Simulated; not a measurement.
## Al(111) / 5.25 Å vacuum / Al(111): current against voltage

How far does the current of Al(111) / 5.25 Å vacuum / Al(111) stay linear?

Program: an electronic-structure code. Level of theory: plane-wave DFT, PBE, PAW files; density and current solved under bias between two reservoirs (Landauer), atoms on ideal sites. Results are calculated unless marked as measured.

## Step 1: Set-up

The cell holds 22 atoms: 22 Al. Its edges and angles: a = 2.862 Å, b = 2.862 Å, c = 65.992 Å, α = 90.0°, β = 90.0°, γ = 120.0°. It derives from Al. Regions: left lead, 11 atoms (11 Al); right lead, 11 atoms (11 Al). Vacuum lies along c.

## Step 2: Current against voltage

The density is solved on a 8×8 mesh with one point along the slab's normal, since vacuum closes the cell; the transmission takes a finer 18×18 mesh, because tunnelling weighs small parts of the zone. The current is taken at 300 K, and the energy step of 0.036 eV resolves that Fermi function; the density is filled with the wider smearing of 0.1 eV, which the coarser mesh needs. The outer part of each lead acts as a reservoir.

Contents of input.yaml:

```yaml
crystal:
  lattice:
    - [2.862347037, 0.0, 0.0]
    - [-1.4311735185, 2.4788652485, 0.0]
    - [0.0, 0.0, 65.9919313834]
  atoms:
    - { symbol: Al, position: [0.0, 0.0, 0.1060735737] }
    - { symbol: Al, position: [0.3333333333, 0.6666666667, 0.1414884574] }
    - { symbol: Al, position: [0.6666666667, 0.3333333333, 0.176903341] }
    - { symbol: Al, position: [0.0, 0.0, 0.2123182246] }
    - { symbol: Al, position: [0.3333333333, 0.6666666667, 0.2477331082] }
    - { symbol: Al, position: [0.6666666667, 0.3333333333, 0.2831479918] }
    - { symbol: Al, position: [0.0, 0.0, 0.3185628754] }
    - { symbol: Al, position: [0.3333333333, 0.6666666667, 0.353977759] }
    - { symbol: Al, position: [0.6666666667, 0.3333333333, 0.3893926426] }
    - { symbol: Al, position: [0.0, 0.0, 0.4248075262] }
    - { symbol: Al, position: [0.3333333333, 0.6666666667, 0.4602224098] }
    - { symbol: Al, position: [0.0, 0.0, 0.5397775902] }
    - { symbol: Al, position: [0.3333333333, 0.6666666667, 0.5751924738] }
    - { symbol: Al, position: [0.6666666667, 0.3333333333, 0.6106073574] }
    - { symbol: Al, position: [0.0, 0.0, 0.646022241] }
    - { symbol: Al, position: [0.3333333333, 0.6666666667, 0.6814371246] }
    - { symbol: Al, position: [0.6666666667, 0.3333333333, 0.7168520082] }
    - { symbol: Al, position: [0.0, 0.0, 0.7522668918] }
    - { symbol: Al, position: [0.3333333333, 0.6666666667, 0.7876817754] }
    - { symbol: Al, position: [0.6666666667, 0.3333333333, 0.823096659] }
    - { symbol: Al, position: [0.0, 0.0, 0.8585115426] }
    - { symbol: Al, position: [0.3333333333, 0.6666666667, 0.8939264263] }
kpoints:
  mp_grid: { grid: [8, 8, 1] }
hamiltonian:
  xc: pbe
scf:
  occupations: { method: fermi_dirac, width: 0.1 }
  max_iter: 80
output:
  current_voltage:
    leads: [[4, 5], [15, 16]]
    bias: [0.3, 0.6, 1.0, 1.5, 2.0, 2.5, 3.0]
    kmesh: [18, 18]
    de: 0.036
    electrode_ends: [10, 11]
  write_potential: true
  write_density: true
  volumetric_format: npy
  elf: true
```

Run with:

```console
> dft run input.yaml --threads 8 --pin off --max-ram 14336MiB --backend cpu --events-out ev --progress --plain --runs-dir out
```

Numbers of over 12 decimals in the logs are rounded to 6 here.

Output:

```text
Engine: dft, aarch64-unknown-linux-gnu
Pseudopotentials: kind: paw
Pseudopotential: Al, paw, valence charge 3, recommended cutoff 420 eV (normal), Al.paw
Functional definition: PBE
  parameter kappa = 0.804
  parameter beta = 0.066725
  exchange = pbe_x(kappa = kappa, mu = beta*pi^2/3)
  correlation = pbe_c(beta = beta)
Crystal: 22 atoms, lattice volume = 468.237 Å³
Basis set: ecut = 420 eV, 9197 PW (Γ)
Bands: 55, of which v1, the nominal top of the filled ones, is band 33 counted from 1 (32 counted from 0)
Symmetry: 12 space group operations
Space group: P-3m1 (ITA 164), of the structure as read, at distance tolerance 7.8e-5 Å
k-points: 10 of 64
Non-local potential: Al, projectors of the file, l = 0: 2, l = 1: 2, l = 2: 1
PAW form: soft (Blöchl's): semilocal exchange-correlation on the pseudo side does not see the compensation charge
PAW one-centre angular grid: Al, 110 points (default); XC on 64 Gauss nodes
Initial density: superposition of atomic densities (neutral atoms: chi_scale 0, normalization atom), corrected by the library's trained network
Initial wavefunctions: pseudopotential atomic-orbital guess
Functional: x = pbe(κ = 0.804, μ = 0.219515), c = pbe(β = 0.066725)
SCF iter   1: F=—  HF=-11823.673897 eV  |F-HF|=—  |Δ(HF+E_count)|=         —  Δρ=1.62e-3  dr2=2.41e-1  ethr=1.77e-3  ⟨swp⟩=12.2  Hψ=3697  notcnv=0  defer=16
preconditioner: auto → LDOS  [metal: Δε(μ)=0.125 eV  Ē_g=7.052 eV  σ=0.100 eV  W_gap=0.30  n_scr=40 (ndim 8)  ℏωp=13.9 eV  f_vac=0.155  D(μ)=9.35/eV (n_scr^D=38)  β→1.0]
SCF iter   2: F=—  HF=-11823.664514 eV  |F-HF|=—  |Δ(HF+E_count)|=   9.38e-3  Δρ=5.71e-4  dr2=3.79e-3  ethr=3.65e-4  ⟨swp⟩=1.8  Hψ=665  notcnv=0  defer=33
SCF iter   3: F=—  HF=-11823.664964 eV  |F-HF|=—  |Δ(HF+E_count)|=   4.50e-4  Δρ=1.48e-4  dr2=4.27e-4  ethr=5.74e-6  ⟨swp⟩=2.6  Hψ=962  notcnv=0  defer=33
SCF iter   4: F=—  HF=-11823.664938 eV  |F-HF|=—  |Δ(HF+E_count)|=   2.59e-5  Δρ=2.89e-5  dr2=1.07e-5  ethr=6.47e-7  ⟨swp⟩=2.3  Hψ=808  notcnv=0  defer=33
SCF iter   5: F=—  HF=-11823.664943 eV  |F-HF|=—  |Δ(HF+E_count)|=   5.33e-6  Δρ=9.37e-6  dr2=1.08e-6  ethr=1.61e-8  ⟨swp⟩=2.5  Hψ=897  notcnv=0  defer=33
SCF iter   6: F=-11823.664943 eV  HF=-11823.664943 eV  |F-HF|=5.31e-9  |Δ(HF+E_count)|=   1.28e-7  Δρ=2.39e-6  dr2=5.28e-8  ethr=1.52e-10  ⟨swp⟩=32.0  Hψ=3994  notcnv=0
SCF 1 converged in 6 iterations: F = -11823.664943 eV  dr2 = 5.28e-8
  greatest PAW one-centre occupation: 0.463 electrons in one spin orbital (limit 2), on the Al atom at site 21 (counted from 0), in its partial waves of l = 0
bias +0 V, iteration  1: dr2 4.46e-1 eV, mean Fermi level 5.2388 eV
bias +0 V, iteration  2: dr2 3.17e-3 eV, mean Fermi level 5.2367 eV
bias +0 V, iteration  3: dr2 7.75e-5 eV, mean Fermi level 5.2360 eV
bias +0 V, iteration  4: dr2 4.10e-6 eV, mean Fermi level 5.2361 eV
bias +0 V, iteration  5: dr2 4.13e-7 eV, mean Fermi level 5.2360 eV
bias +0 V, iteration  6: dr2 1.22e-8 eV, mean Fermi level 5.2360 eV
bias +0.3 V, iteration  1: dr2 4.04e1 eV, mean Fermi level 5.2421 eV
bias +0.3 V, iteration  2: dr2 1.51e0 eV, mean Fermi level 5.2380 eV
bias +0.3 V, iteration  3: dr2 2.60e-2 eV, mean Fermi level 5.2354 eV
bias +0.3 V, iteration  4: dr2 4.45e-5 eV, mean Fermi level 5.2363 eV
bias +0.3 V, iteration  5: dr2 5.88e-6 eV, mean Fermi level 5.2363 eV
bias +0.3 V, iteration  6: dr2 1.33e-6 eV, mean Fermi level 5.2363 eV
bias +0.3 V, iteration  7: dr2 2.38e-7 eV, mean Fermi level 5.2364 eV
bias +0.3 V, iteration  8: dr2 1.76e-8 eV, mean Fermi level 5.2363 eV
bias +0.6 V, iteration  1: dr2 3.61e-4 eV, mean Fermi level 5.2366 eV
bias +0.6 V, iteration  2: dr2 9.81e-6 eV, mean Fermi level 5.2369 eV
bias +0.6 V, iteration  3: dr2 7.57e-7 eV, mean Fermi level 5.2369 eV
bias +0.6 V, iteration  4: dr2 7.18e-8 eV, mean Fermi level 5.2369 eV
bias +1 V, iteration  1: dr2 8.25e-4 eV, mean Fermi level 5.2376 eV
bias +1 V, iteration  2: dr2 8.17e-5 eV, mean Fermi level 5.2377 eV
bias +1 V, iteration  3: dr2 1.79e-6 eV, mean Fermi level 5.2378 eV
bias +1 V, iteration  4: dr2 2.71e-8 eV, mean Fermi level 5.2378 eV
bias +1.5 V, iteration  1: dr2 5.83e-4 eV, mean Fermi level 5.2393 eV
bias +1.5 V, iteration  2: dr2 3.85e-5 eV, mean Fermi level 5.2393 eV
bias +1.5 V, iteration  3: dr2 3.14e-6 eV, mean Fermi level 5.2391 eV
bias +1.5 V, iteration  4: dr2 9.09e-8 eV, mean Fermi level 5.2391 eV
bias +2 V, iteration  1: dr2 1.62e-3 eV, mean Fermi level 5.2397 eV
bias +2 V, iteration  2: dr2 3.51e-5 eV, mean Fermi level 5.2378 eV
bias +2 V, iteration  3: dr2 3.03e-6 eV, mean Fermi level 5.2377 eV
bias +2 V, iteration  4: dr2 1.70e-7 eV, mean Fermi level 5.2375 eV
bias +2 V, iteration  5: dr2 3.66e-8 eV, mean Fermi level 5.2375 eV
bias +2.5 V, iteration  1: dr2 1.85e-3 eV, mean Fermi level 5.2378 eV
bias +2.5 V, iteration  2: dr2 2.86e-5 eV, mean Fermi level 5.2361 eV
bias +2.5 V, iteration  3: dr2 3.82e-6 eV, mean Fermi level 5.2355 eV
bias +2.5 V, iteration  4: dr2 2.05e-7 eV, mean Fermi level 5.2352 eV
bias +2.5 V, iteration  5: dr2 2.53e-8 eV, mean Fermi level 5.2352 eV
bias +3 V, iteration  1: dr2 1.31e-3 eV, mean Fermi level 5.2356 eV
bias +3 V, iteration  2: dr2 5.04e-5 eV, mean Fermi level 5.2345 eV
bias +3 V, iteration  3: dr2 2.41e-6 eV, mean Fermi level 5.2341 eV
bias +3 V, iteration  4: dr2 7.60e-7 eV, mean Fermi level 5.2339 eV
bias +3 V, iteration  5: dr2 2.01e-7 eV, mean Fermi level 5.2339 eV
bias +3 V, iteration  6: dr2 1.92e-8 eV, mean Fermi level 5.2339 eV
transmission: 109 of 1073 steps passed
transmission: 225 of 1073 steps passed
[...]
transmission: 1073 of 1073 steps passed
WARN: The output density's exchange-correlation potential varies sharply where the density is thin. Do not read a vacuum level from v_tot or v_xc, or from such a field of the output density. On a cell that repeats whose density bears no net charge and no dipole along the vacuum's axis use v_es (v_loc + v_h of the components); under efield.dipole_correction with no amplitude use v_es + v_field, which holds any externa [...]
SCF converged after 6 iterations
Free energy (F): -11823.664943 eV
Harris-Foulkes:  -11823.664943 eV  (|F-HF|=5.31e-9)
Internal energy: -11823.359712 eV  (E = F + TS)
E sigma→0 (E₀):  -11823.512328 eV
Entropy (-TS):   -0.305231 eV (-13.874 meV/atom)
Fermi energy:    5.221610 eV
--- Per-component energies (eV) ---
  E_band       = 64.743914
  E_kinetic    = 492.239003
  E_local      = -15337.161115  (includes V_loc(G=0)·N_el)
  E_nonlocal   = 227.585229
  E_hartree    = 7696.302852
  E_xc         = -869.113027
  E_vxc        = -630.339464  (∫ρ·V_xc dr)
  E_paw        = -10280.968694  (= ΣΔE_a)
  E_vpaw       = -80.178663  (= ΣTr[D̂ρ^β])
  E_aug_tail   = -0.000049  (compensation charges beyond the density's cutoff)
  E_ewald      = 6247.756088
  E_smearing   = -0.305231  (= −TS)
  E_closure    = -0.000000  (closes the sum)
  Σ components = -11823.664943   (vs F -11823.664943, Δ=0.00e0)
--- Band table (eV; the first three rows and the last of 10) ---
  k-point 0: bands = [... 29 lower, 4.9873, 6.0669, 6.3092, 7.2863, 7.6181, 8.3917, 8.7828, 9.1281, ... 18 higher]
  k-point 1: bands = [... 29 lower, 5.3288, 6.4048, 6.6422, 7.6164, 7.9410, 8.7219, 9.1033, 9.4704, ... 18 higher]
  k-point 2: bands = [... 29 lower, 6.2141, 6.9639, 7.0526, 7.4078, 7.4742, 7.7509, 7.7524, 7.8568, ... 18 higher]
  k-point 9: bands = [... 29 lower, 4.0204, 4.1341, 4.1388, 4.1868, 4.1884, 4.4063, 4.4064, 4.6008, ... 18 higher]
--- Current–voltage curve ---
  leads      : [4, 5] from 7.00 to 30.37 and [15, 16] from 35.62 to 58.99 Å, reservoirs outside 21.87 and 44.12
  electrodes : end at 30.37 and 35.62 Å
  density    : 98 bands, filled at a thermal energy of 1.000e-1 eV; current at 300 K
  bias (V)   current (A)   every other point   every other energy   edges, levels   drop (V)   electrons moved   misfit (meV)   iterations
        +0      0.0000e0            0.0000e0             0.0000e0        0.0000e0     +0.000            0.00e0           12.2   6
      +0.3     1.0854e-6           1.0602e-6            1.0854e-6      3.1214e-11     +0.290           4.87e-3           12.8   8
      +0.6     2.2278e-6           2.2270e-6            2.2304e-6      1.0815e-10     +0.582           9.74e-3           13.0   4
        +1     3.7468e-6           3.7188e-6            3.7481e-6      1.2309e-10     +0.971           1.62e-2           13.8   4
      +1.5     5.6437e-6           5.7182e-6            5.6416e-6       1.7849e-9     +1.459           2.44e-2           15.4   4
        +2     7.5130e-6           7.5715e-6            7.5190e-6      5.2580e-11     +1.947           3.25e-2           16.2   5
      +2.5     9.5041e-6           9.4325e-6            9.5057e-6      1.2193e-10     +2.433           4.05e-2           14.8   5
        +3     1.1593e-5           1.1526e-5            1.1589e-5      7.7290e-11     +2.920           4.85e-2           14.1   6
  At 0 V the conductance is 3.8300e-6 S, 5.3978e13 S/m².
```

Elapsed: 4.1 min, on 8 threads of Arm Neoverse V1, shared host; peak memory 2.6 GiB; 28 min of CPU time.

The column dr2 measures how far the density is from self-consistency, as an energy; F and HF (Harris–Foulkes) agree once it is small.

This step gave:

- free energy: -11823.6649 eV
- energy at zero smearing: -11823.5123 eV
- Fermi energy: 5.222 eV
- conductance at 0 V: 5.40e13 S/m²
- conductance at 0 V per cell: 0.04943 G₀
- current at 0.3 V: 1.09e-6 A
- voltage drop at 0.3 V: 0.2903 V
- current at 0.6 V: 2.23e-6 A
- voltage drop at 0.6 V: 0.5816 V
- current at 1 V: 3.75e-6 A
- voltage drop at 1 V: 0.9715 V
- current at 1.5 V: 5.64e-6 A
- voltage drop at 1.5 V: 1.459 V
- current at 2 V: 7.51e-6 A
- voltage drop at 2 V: 1.947 V
- current at 2.5 V: 9.50e-6 A

Cell area 7.095 Å². Current through one cell, I against bias:

```
bias (V)  current through one cell, I (μA)
    0.00                                 0
    0.30                              1.09
    0.60                              2.23
    1.00                              3.75
    1.50                              5.64
    2.00                              7.51
    2.50                              9.50
    3.00                              11.6
```

Curves for up to five of the biases; the window between the two Fermi levels is ±V/2. Transmission per spin, zone mean against energy, zero at the mean Fermi level; read off at these points:

```
energy (eV)     0 V   0.6 V   1.5 V     2 V     3 V
      -1.70       -       -       -       -  0.0127
      -1.60       -       -       -       -  0.0130
      -1.50       -       -       -       -  0.0141
      -1.40       -       -       -       -  0.0164
      -1.30       -       -       -       -  0.0173
      -1.20       -       -       -  0.0190  0.0184
      -1.10       -       -       -  0.0205  0.0191
      -1.00       -       -  0.0220  0.0213  0.0207
      -0.94       -       -  0.0223  0.0369  0.0210
      -0.90       -       -  0.0234  0.0223  0.0218
      -0.80       -       -  0.0257  0.0242  0.0243
      -0.70       -       -  0.0283  0.0262  0.0278
      -0.60       -       -  0.0301  0.0292  0.0281
      -0.50       -  0.0332  0.0313  0.0317  0.0292
      -0.40       -  0.0375  0.0345  0.0341  0.0306
      -0.30       -  0.0385  0.0371  0.0360  0.0343
      -0.20  0.0402  0.0445  0.0400  0.0390  0.0358
      -0.10  0.0425  0.0430  0.0433  0.0418  0.0403
      -0.04  0.0440  0.0679  0.0463  0.0436  0.0413
       0.00  0.0463  0.0465  0.0531  0.0449  0.0424
       0.04  0.0543  0.0465  0.0506  0.0463  0.0435
       0.10  0.0494  0.0476  0.0499  0.0485  0.0454
       0.20  0.0516  0.0508  0.0566  0.0533  0.0478
       0.30       -  0.0562  0.0563  0.0598  0.0521
       0.40       -  0.0610  0.0915  0.0617  0.0563
       0.43       -  0.0666  0.0622  0.0641  0.0576
       0.50       -  0.0627  0.0620  0.0655  0.0606
       0.60       -       -  0.0687  0.0664  0.0650
       0.70       -       -  0.0687  0.0689  0.0753
       0.80       -       -  0.0733  0.0721  0.0756
       0.90       -       -  0.0768  0.0766  0.0835
       1.00       -       -  0.0831  0.0838  0.0840
       1.10       -       -       -  0.0922   0.103
       1.20       -       -       -  0.0920  0.0903
       1.30       -       -       -       -  0.0952
       1.40       -       -       -       -  0.0993
       1.50       -       -       -       -   0.117
       1.60       -       -       -       -   0.113
       1.70       -       -       -       -   0.120
```

Table of open channels of the leads at 0 V, zone mean by energy, zero at the Fermi level:

```
energy (eV)  channels left  channels right
     -0.288           1.24            1.24
     -0.252           1.28            1.28
     -0.216           1.28            1.28
     -0.180           1.32            1.32
     -0.144           1.35            1.35
     -0.108           1.32            1.32
     -0.072           1.32            1.32
     -0.036           1.30            1.30
      0.000           1.34            1.34
      0.036           1.37            1.37
      0.072           1.37            1.37
      0.108           1.37            1.37
      0.144           1.37            1.37
      0.180           1.30            1.30
      0.216           1.37            1.37
      0.252           1.37            1.37
      0.288           1.43            1.43
```

Hartree potential energy less that at 0 V, planar mean against z:

```
z (Å)  0.3 V (eV)  0.6 V (eV)  1 V (eV)  1.5 V (eV)  2 V (eV)  2.5 V (eV)  3 V (eV)
    0    -0.00387     -0.0103   -0.0188     -0.0288   -0.0261     -0.0202   -0.0172
    5       0.137       0.275     0.460       0.682     0.915        1.14      1.37
   10       0.149       0.300     0.501       0.750     0.999        1.24      1.49
   15       0.148       0.297     0.497       0.743     0.990        1.23      1.48
   20       0.147       0.294     0.490       0.736     0.979        1.22      1.46
   25       0.146       0.293     0.488       0.732     0.976        1.22      1.46
   30       0.146       0.292     0.486       0.731     0.974        1.21      1.45
   35      -0.148      -0.296    -0.493      -0.741    -0.992       -1.24     -1.49
   40      -0.145      -0.290    -0.484      -0.729    -0.974       -1.22     -1.46
   45      -0.143      -0.287    -0.479      -0.719    -0.962       -1.21     -1.45
   50      -0.147      -0.295    -0.492      -0.738    -0.988       -1.24     -1.49
   55      -0.148      -0.297    -0.496      -0.743    -0.993       -1.24     -1.49
   60      -0.150      -0.301    -0.502      -0.750     -1.01       -1.26     -1.51
   65     -0.0330     -0.0692    -0.117      -0.174    -0.219      -0.259    -0.302
```

Electrostatic potential energy in the ca plane at fractional y = 0.667, with atoms of Al within 0.2 Å of it. With pseudopotentials it is smooth inside the atoms' cores, unlike the true potential.

Ten even steps from '0' (-11 eV) to '9' (9 eV), each cell a mean:
```
47752136787677875113676312578766789999999999
47752136787677875113676312578777789999999999
67764357764235776435787534677522478999999999
78887677740001577667888767775000047999999999
89988888610430478888898888873034027899999999
89988888611530378888898888873044027899999999
78887778730001577777888777774000047999999999
67765457763125776445787545677421478999999999
```
Columns run along c (16.0 Å, from fractional 0.73 to 0.97 of the cell; values clipped at the 3rd and 97th percentile), rows up along a (2.9 Å). Atoms in or near the plane, at fractional coordinates: Al at (0.79, 0.33), Al at (0.89, 0.33).

ELF in the ca plane at fractional y = 0.667, with atoms of Al within 0.2 Å of it. It is the smooth field of the valence electrons, not physical close to the nuclei.

Values, 5 rows by 16 columns, each cell a mean:
```
0.61 0.58 0.50 0.50 0.59 0.47 0.52 0.61 0.58 0.50 0.48 0.68 0.47 0.09 0.01 0.00
0.53 0.57 0.57 0.53 0.56 0.52 0.59 0.53 0.57 0.57 0.52 0.66 0.54 0.11 0.01 0.00
0.34 0.45 0.60 0.43 0.15 0.59 0.58 0.33 0.45 0.61 0.44 0.21 0.62 0.18 0.01 0.00
0.29 0.42 0.59 0.39 0.14 0.60 0.57 0.28 0.41 0.61 0.41 0.21 0.62 0.20 0.01 0.00
0.47 0.54 0.59 0.52 0.43 0.56 0.61 0.47 0.54 0.60 0.52 0.52 0.58 0.13 0.01 0.00
```
Columns run along c (16.0 Å, from fractional 0.73 to 0.97 of the cell), rows up along a (2.9 Å). Atoms in or near the plane, at fractional coordinates: Al at (0.79, 0.33), Al at (0.89, 0.33).

Valence density in the ca plane at fractional y = 0.667, with atoms of Al within 0.2 Å of it. It is the smooth field of the valence electrons, not physical close to the nuclei.

Values in e/Å³, 5 rows by 16 columns, each cell a mean:
```
0.21 0.21 0.19 0.17 0.20 0.17 0.20 0.21 0.21 0.19 0.17 0.19 0.07 0.01 0.00 0.00
0.19 0.20 0.20 0.19 0.20 0.18 0.21 0.19 0.20 0.20 0.19 0.20 0.08 0.01 0.00 0.00
0.14 0.17 0.19 0.18 0.12 0.20 0.19 0.14 0.16 0.20 0.18 0.11 0.10 0.01 0.00 0.00
0.13 0.16 0.19 0.17 0.09 0.20 0.19 0.13 0.16 0.19 0.17 0.09 0.10 0.01 0.00 0.00
0.17 0.19 0.20 0.19 0.19 0.19 0.21 0.17 0.19 0.20 0.19 0.18 0.09 0.01 0.00 0.00
```
Columns run along c (16.0 Å, from fractional 0.73 to 0.97 of the cell), rows up along a (2.9 Å). Atoms in or near the plane, at fractional coordinates: Al at (0.79, 0.33), Al at (0.89, 0.33).

The biased cycles converged, and the potential of a lead differs from one period to the next by at most 16 meV, within some hundredths of an eV as wanted.

By hand: at 3 V the transmission averages 0.0502 per spin between −V/2 and V/2, so I ≈ G0 T V = 7.748×10⁻⁵ S × 0.0502 × 3 V = 1.2e-5 A, against 1.2e-5 A from the program's sum.

## Step 3: Differences of the sweep

This step: plane-wave DFT, PBE, PAW files; density and current solved under bias between two reservoirs (Landauer), differences of the sweep.

Table of dI/dV by differences by bias:

```
bias (V)  dI/dV by differences (G0 a cell)
    0.15                            0.0467
    0.45                            0.0491
    0.80                            0.0490
    1.25                            0.0490
    1.75                            0.0483
    2.25                            0.0514
    2.75                            0.0539
```

(Continued in part 2 of 2.)

[Logs are printed without paths, hosts, clocks, repeated set-up lines and the standing remarks that a program may print on its own settings, such as how far it seeks lower states.]

[Hosts, paths, dates, database ids (printed as entryN), source tags and the programs' standing remarks are cut or masked in the printed files.]
